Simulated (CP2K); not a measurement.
# Inner-shell spectrum of 1,3,5-trifluorobenzene

Aim: the absorption lines of gas-phase 1,3,5-trifluorobenzene (F K edge), atom by atom, and how they depend on functional, basis and the core-level correction.

Calculated with CP2K 2026.2; linear-response TDDFT with core-valence separation, all-electron GAPW.

This is a report of a sequence of runs, with most program output left out.

## (1) The starting structure

Bond lengths: F1–C2 1.339 Å, C2–C3 1.390 Å, C3–C4 1.390 Å, C4–F5 1.339 Å, C4–C6 1.390 Å, C6–C7 1.390 Å, C7–F8 1.339 Å, C2–C9 1.390 Å, C7–C9 1.390 Å, C3–H10 1.084 Å, C6–H11 1.084 Å, C9–H12 1.084 Å. Angles: F1–C2–C3 119.4°, F1–C2–C9 119.4°, C3–C2–C9 121.1°, C2–C3–C4 118.9°, C2–C3–H10 120.6°, C4–C3–H10 120.6°, C3–C4–F5 119.4°, C3–C4–C6 121.1°, F5–C4–C6 119.4°, C4–C6–C7 118.9°, C4–C6–H11 120.6°, C7–C6–H11 120.6°, C6–C7–F8 119.4°, C6–C7–C9 121.1°.

## (2) Geometry

The start structure is a rough guess, built from the bonding pattern.

File run.inp:

```
&GLOBAL
  PROJECT mol
  RUN_TYPE GEO_OPT
  PRINT_LEVEL LOW
  PREFERRED_DIAG_LIBRARY SCALAPACK
&END GLOBAL
&MOTION
  &GEO_OPT
    OPTIMIZER BFGS
    MAX_ITER 60
    MAX_FORCE 6.0E-4
    MAX_DR 6.0E-3
    RMS_DR 3.0E-3
  &END GEO_OPT
&END MOTION
&FORCE_EVAL
  &DFT
    BASIS_SET_FILE_NAME BASIS_MOLOPT_UZH
    POTENTIAL_FILE_NAME POTENTIAL_UZH
    CHARGE 0
    &MGRID
      CUTOFF 320
      REL_CUTOFF 40
    &END MGRID
    &SCF
      EPS_SCF 1.0E-6
      MAX_SCF 60
    &END SCF
    &XC
      &XC_FUNCTIONAL PBE
      &END XC_FUNCTIONAL
    &END XC
  &END DFT
  &SUBSYS
    &CELL
      ABC 13 13 13
      PERIODIC XYZ
    &END CELL
    &TOPOLOGY
      &CENTER_COORDINATES
      &END CENTER_COORDINATES
    &END TOPOLOGY
    &COORD
      F    -0.126900    2.716600    0.077900
      C    -0.064400    1.379500    0.039500
      C     1.176400    0.753900    0.033400
      C     1.227400   -0.634300   -0.006500
      F     2.417000   -1.249100   -0.012800
      C     0.065200   -1.395500   -0.040000
      C    -1.162900   -0.745200   -0.033000
      F    -2.290100   -1.467500   -0.065100
      C    -1.241600    0.641700    0.006600
      H     2.088700    1.338500    0.059400
      H     0.115800   -2.477700   -0.071000
      H    -2.204400    1.139300    0.011700
    &END COORD
    &KIND F
      BASIS_SET TZV2P-MOLOPT-PBE-GTH-q7
      POTENTIAL GTH-PBE-q7
    &END KIND
    &KIND C
      BASIS_SET TZV2P-MOLOPT-PBE-GTH-q4
      POTENTIAL GTH-PBE-q4
    &END KIND
    &KIND H
      BASIS_SET TZV2P-MOLOPT-PBE-GTH-q1
      POTENTIAL GTH-PBE-q1
    &END KIND
  &END SUBSYS
&END FORCE_EVAL
```

Launch:

```sh
OMP_NUM_THREADS=2 cp2k.psmp -i run.inp -o run.out
```

The job ended after 5.7 min (2 threads of Arm Neoverse V1, shared host; peak memory 1.2 GiB).

The optimisation converged. Bond lengths (Å): F1–C2 1.364, C2–C3 1.391, C2–C9 1.396, C3–C4 1.390, C4–F5 1.357, C4–C6 1.390, C6–C7 1.391, C7–F8 1.363, C7–C9 1.396, C–H 1.087.

## (3) F K edge, PBEh(45%), aug-cc-pVDZ

One atom of each bonding pattern is excited: F1 (bonded to C), counted 3 times.

File run.inp:

```
&GLOBAL
  PROJECT mol
  RUN_TYPE ENERGY
  PRINT_LEVEL LOW
  PREFERRED_DIAG_LIBRARY SCALAPACK
&END GLOBAL
&FORCE_EVAL
  &DFT
    BASIS_SET_FILE_NAME EMSL_BASIS_SETS
    POTENTIAL_FILE_NAME POTENTIAL
    AUTO_BASIS RI_XAS MEDIUM
    CHARGE 0
    &MGRID
      CUTOFF 300
      REL_CUTOFF 50
      NGRIDS 5
    &END MGRID
    &QS
      METHOD GAPW
    &END QS
    &POISSON
      PERIODIC NONE
      PSOLVER WAVELET
    &END POISSON
    &SCF
      SCF_GUESS ATOMIC
      EPS_SCF 1.0E-07
      MAX_SCF 60
    &END SCF
    &XC
      &XC_FUNCTIONAL
        &HYB_GGA_XC_PBEH
          _BETA 0.45
        &END HYB_GGA_XC_PBEH
      &END XC_FUNCTIONAL
      &HF
        FRACTION 0.45
        &MEMORY
          MAX_MEMORY 6000
        &END MEMORY
      &END HF
    &END XC
    &XAS_TDP
      &DONOR_STATES
        DEFINE_EXCITED BY_INDEX
        ATOM_LIST 1
        STATE_TYPES 1s
        N_SEARCH 9
        LOCALIZE
      &END DONOR_STATES
      TAMM_DANCOFF T
      N_EXCITED 30
      GRID F 150 200
      &KERNEL
        RI_REGION 3
        &XC_FUNCTIONAL
          &HYB_GGA_XC_PBEH
            _BETA 0.45
          &END HYB_GGA_XC_PBEH
        &END XC_FUNCTIONAL
        &EXACT_EXCHANGE
          FRACTION 0.45
        &END EXACT_EXCHANGE
      &END KERNEL
    &END XAS_TDP
    &LOCALIZE
    &END LOCALIZE
  &END DFT
  &SUBSYS
    &CELL
      ABC 14 14 14
      PERIODIC NONE
    &END CELL
    &TOPOLOGY
      &CENTER_COORDINATES
      &END CENTER_COORDINATES
    &END TOPOLOGY
    &COORD
      F    -0.115505    2.731315    0.090889
      C    -0.070342    1.368489    0.042853
      C     1.185135    0.769324    0.039537
      C     1.212540   -0.620129   -0.001711
      F     2.419909   -1.240095    0.000796
      C     0.069794   -1.411085   -0.042851
      C    -1.150474   -0.743967   -0.042976
      F    -2.279936   -1.506144   -0.089264
      C    -1.264518    0.646919    0.002731
      H     2.097893    1.358489    0.067865
      H     0.127151   -2.495717   -0.074651
      H    -2.231645    1.142600    0.006782
    &END COORD
    &KIND F
      BASIS_SET aug-cc-pVDZ
      POTENTIAL ALL
    &END KIND
    &KIND C
      BASIS_SET aug-cc-pVDZ
      POTENTIAL ALL
    &END KIND
    &KIND H
      BASIS_SET aug-cc-pVDZ
      POTENTIAL ALL
    &END KIND
  &END SUBSYS
&END FORCE_EVAL
```

Run time: 2 min. Hardware: 2 threads; peak memory 2.9 GiB.

234 basis functions. The leading line of an atom is its first one with 35 % of the strongest within 2.5 eV of its lowest line over the strength cut. The first lines with a strength over 0.0015, states within 0.01 eV together:

```
                     atom  energy (eV)  states  strength, one atom
F1 (bonded to C), 3 alike       683.33       1              0.0079
                                683.52       1              0.0318
                                685.05       1              0.0048
                                685.81       1              0.0015
                                686.50       1              0.0017
                                687.18       1              0.0038
                                687.69       1              0.0019
```

On this uncorrected scale the thresholds (GW2X ionisation energy less its shift, from the run below) lie at F1 686.7 eV; lines above them are discretised continuum.

Broadened with Gaussians of full width 0.5 eV, alike atoms added (oscillator strength per eV; rows of zeros left out):

```
E (eV)    sum
682.75  0.001
683.00  0.023
683.25  0.122
683.50  0.209
683.75  0.106
684.00  0.014
684.25  0.001
684.50  0.001
684.75  0.010
685.00  0.026
685.25  0.017
685.50  0.006
685.75  0.009
686.00  0.008
686.25  0.007
686.50  0.014
686.75  0.017
687.00  0.021
687.25  0.024
687.50  0.022
687.75  0.029
688.00  0.026
688.25  0.014
688.50  0.006
688.75  0.003
689.00  0.003
689.25  0.005
689.50  0.008
689.75  0.008
690.00  0.008
690.25  0.028
690.50  0.053
690.75  0.056
691.00  0.029
```

## (4) GW2X correction, F K edge

Changed: GW2X switched on. The orbitals of the earlier run with this functional and basis are copied in, so most of the SCF is skipped.

Edit run.inp of step 3 so:

```diff
@@ -25,3 +25,3 @@
     &SCF
-      SCF_GUESS ATOMIC
+      SCF_GUESS RESTART
       EPS_SCF 1.0E-07
@@ -64,2 +64,4 @@
       &END KERNEL
+      &GW2X
+      &END GW2X
     &END XAS_TDP
```

Elapsed: 40 s, on 2 threads; peak memory 3.1 GiB.

The closing ENERGY line (-527.293 Ha) differs from the SCF total energy (-529.492 Ha); it is printed after the GW2X step and isn't used here.

Against PBEh(45%) in aug-cc-pVDZ, the leading line moves by +6.25 eV, to 689.77 eV.

```
atom  GW2X shift (eV)  core ionisation energy (eV)  leading line (eV)  term value (eV)
  F1             6.25                       692.96             689.77             3.19
```

## (5) Another functional, F K edge

Changed: functional from PBEh(45%) to PBE0.

Edit run.inp of step 3 so:

```diff
@@ -32,3 +32,2 @@
         &HYB_GGA_XC_PBEH
-          _BETA 0.45
         &END HYB_GGA_XC_PBEH
@@ -36,3 +35,3 @@
       &HF
-        FRACTION 0.45
+        FRACTION 0.25
         &MEMORY
@@ -57,3 +56,2 @@
           &HYB_GGA_XC_PBEH
-            _BETA 0.45
           &END HYB_GGA_XC_PBEH
@@ -61,3 +59,3 @@
         &EXACT_EXCHANGE
-          FRACTION 0.45
+          FRACTION 0.25
         &END EXACT_EXCHANGE
```

Run time: 1.8 min. Hardware: 2 threads; peak memory 2.9 GiB.

For F1 the rule picks another line of the list in the two runs, so no shift is given.

## (6) GW2X on another functional, F K edge

Changed: functional from PBEh(45%) to PBE0 and GW2X switched on. The orbitals of the earlier run with this functional and basis are copied in, so most of the SCF is skipped.

Edit run.inp of step 3 so:

```diff
@@ -25,3 +25,3 @@
     &SCF
-      SCF_GUESS ATOMIC
+      SCF_GUESS RESTART
       EPS_SCF 1.0E-07
@@ -32,3 +32,2 @@
         &HYB_GGA_XC_PBEH
-          _BETA 0.45
         &END HYB_GGA_XC_PBEH
@@ -36,3 +35,3 @@
       &HF
-        FRACTION 0.45
+        FRACTION 0.25
         &MEMORY
@@ -57,3 +56,2 @@
           &HYB_GGA_XC_PBEH
-            _BETA 0.45
           &END HYB_GGA_XC_PBEH
@@ -61,5 +59,7 @@
         &EXACT_EXCHANGE
-          FRACTION 0.45
+          FRACTION 0.25
         &END EXACT_EXCHANGE
       &END KERNEL
+      &GW2X
+      &END GW2X
     &END XAS_TDP
```

Wall time 44 s (2 threads); peak memory 3.1 GiB; 80 s of CPU time.

The closing ENERGY line (-527.272 Ha) differs from the SCF total energy (-529.475 Ha); it is printed after the GW2X step and isn't used here.

For F1 the rule picks another line of the list in the two runs, so no shift is given.

```
atom  GW2X shift (eV)  core ionisation energy (eV)  leading line (eV)  term value (eV)
  F1            17.35                       692.91             690.37             2.54
```

## (7) Another basis, F K edge

Changed: basis from aug-cc-pVDZ to pc-2.

Edit run.inp of step 3 so:

```diff
@@ -92,3 +92,3 @@
     &KIND F
-      BASIS_SET aug-cc-pVDZ
+      BASIS_SET pc-2
       POTENTIAL ALL
@@ -96,3 +96,3 @@
     &KIND C
-      BASIS_SET aug-cc-pVDZ
+      BASIS_SET pc-2
       POTENTIAL ALL
@@ -100,3 +100,3 @@
     &KIND H
-      BASIS_SET aug-cc-pVDZ
+      BASIS_SET pc-2
       POTENTIAL ALL
```

It took 2.8 min on 2 threads; peak memory 4.9 GiB; 5.2 min of CPU time.

Against PBEh(45%) in aug-cc-pVDZ, the leading line moves by -0.65 eV, to 682.87 eV; the strength of F1's goes from 0.0318 to 0.0354. The next line of F1 over the strength cut lies 2.27 eV higher, against 1.53.

```
                     atom  energy (eV)  states  strength, one atom
F1 (bonded to C), 3 alike       682.54       1              0.0082
                                682.87       1              0.0354
                                685.14       1              0.0021
                                685.92       1              0.0020
```

## (8) Another input, F K edge

In this try the input is made faulty on purpose, to show what that does.

Edit run.inp of step 3 so:

```diff
@@ -92,3 +92,3 @@
     &KIND F
-      BASIS_SET aug-cc-pVDZ
+      BASIS_SET 3-21G*
       POTENTIAL ALL
@@ -96,3 +96,3 @@
     &KIND C
-      BASIS_SET aug-cc-pVDZ
+      BASIS_SET 3-21G*
       POTENTIAL ALL
@@ -100,3 +100,3 @@
     &KIND H
-      BASIS_SET aug-cc-pVDZ
+      BASIS_SET 3-21G*
       POTENTIAL ALL
```

Run time: 37 s. Hardware: 2 threads; peak memory 1.5 GiB.

The input has a fault: the basis is far too small. Against PBEh(45%) in aug-cc-pVDZ, the leading line moves by -3.72 eV, to 679.80 eV; the strength of F1's goes from 0.0318 to 0.0395. The next line of F1 over the strength cut lies 4.98 eV higher, against 1.53.

```
                     atom  energy (eV)  states  strength, one atom
F1 (bonded to C), 3 alike       679.51       1              0.0081
                                679.80       1              0.0395
                                684.78       1              0.0023
                                687.33       1              0.0039
```

## (9) The F K edge level by level

```
           level  exact exchange (%)  F1 (eV)
            PBE0                  25   673.02
       PBEh(45%)                  45  683.52*
     PBE0 + GW2X                  25   690.37
PBEh(45%) + GW2X                  45  689.77*
```

Leading lines; a star marks one with a weaker line over the strength cut below it.

## (10) Results

```yaml
f_1s_ionisation_energy_pbeh_45_gw2x: F1 692.96 eV
f_k_edge_leading_lines_pbeh_45_gw2x: F1 689.77 eV
```

In words: Lines are vertical, at one geometry, with no vibrational structure. GW2X ionisation energies and lines can be off by 1 to 2 eV either way, and a good line position may hide errors that cancel. These values hold no scalar relativity, about 0.7 eV for F 1s. Rydberg lines, and the discretised continuum above threshold, depend on the basis and the box.

[Logs are printed without paths, hosts, clocks, repeated set-up lines and the standing remarks that a program may print on its own settings, such as how far it seeks lower states.]

[Hosts, paths, dates, database ids (printed as entryN), source tags and the programs' standing remarks are cut or masked in the printed files.]
